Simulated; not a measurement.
# BiAs (model cell, started as rocksalt type), mode at Γ of 135.8i cm⁻¹, pattern of space group no. 107: energy from the parent against largest atomic shift, fitted and tested on a withheld row

System: BiAs (model cell, started as rocksalt type), mode at Γ of 135.8i cm⁻¹, pattern of space group no. 107, 1 Bi and 1 As in the cell. Cell as run: a = 4.266, b = 4.266, c = 4.266 Å, angles 60.0, 60.0, 60.0°, 2 atoms. From the study “BiAs (model cell, started as rocksalt type): following an unstable mode”.

Method: DFT PBE, scalar-relativistic, plane waves, PAW. Settings shared by all rows: cutoff 420 eV. Each path keeps the symmetry of its pattern, so a lower phase may lie along a pattern not tried. Spin-orbit coupling is left out, which can matter for the heavy elements here. The starting cell was built on a prototype and not taken from a measurement, so the phase need not exist.

Results; the value marked ? is withheld:

```csv
largest atomic shift (Å),energy from the parent (meV/atom)
0,0.00
0.04,-2.67
0.08,-9.16
0.14,?
0.22,-20.54
0.32,24.65
```

Q: What energy from the parent should the row at largest atomic shift = 0.14 Å hold? Fit a suitable law to the other rows.

**Law.** Measured from the parent, where it is zero, the energy is expanded in even powers of the amplitude, as for a mode whose two signs are alike. In symbols, E = c2 u² + c4 u⁴ + c6 u⁶, with energy from the parent in meV/atom.

**Fit.** Least squares on 4 rows gives c2 = -1630.17, c4 = 30867.6 and c6 = -123019.

```csv
largest atomic shift (Å),computed,fit,computed − fit
0.04,-2.67,-2.530,-0.140
0.08,-9.16,-9.201,0.041
0.22,-20.54,-20.539,-0.001
0.32,24.65,24.650,0.000
```

The quadratic term is negative, so the parent is unstable along this mode; the fit's minimum lies at u = 0.181 Å, 24.6 meV/atom down.

**Prediction.** At largest atomic shift = 0.14 Å the law predicts -21.020 meV/atom. The computed value is -19.42 meV/atom, 1.600 above the prediction (7.6 % of it). The row lies between fitted rows, so this is an interpolation.

So the prediction fails: the law follows the fitted rows but not this one.

Wall times in the study that this comes from, which may hold more runs than are used here (PBE, BiAs, 2 atoms, cutoff 420 eV), all on 4 threads of Arm Neoverse V2, shared host:

| run | k-mesh | q-mesh | runs | wall time |
| --- | --- | --- | --- | --- |
| SCF | 6×6×6 | – | 1 | 0.4 s |
| cell relaxation | 12×12×12 | – | 2 | 3.9 to 5.2 s each |
| DFPT phonons | 12×12×12 | – | 1 | 11 s |
| DFPT phonons | 12×12×12 | 4×4×4 | 1 | 5.5 min |
| SCF | 12×12×12 | – | 7 | 0.9 to 5.8 s each |

[Logs are printed without paths, hosts, clocks, repeated set-up lines and the standing remarks that a program may print on its own settings, such as how far it seeks lower states.]

[Hosts, paths, dates, database ids (printed as entryN), source tags and the programs' standing remarks are cut or masked in the printed files.]
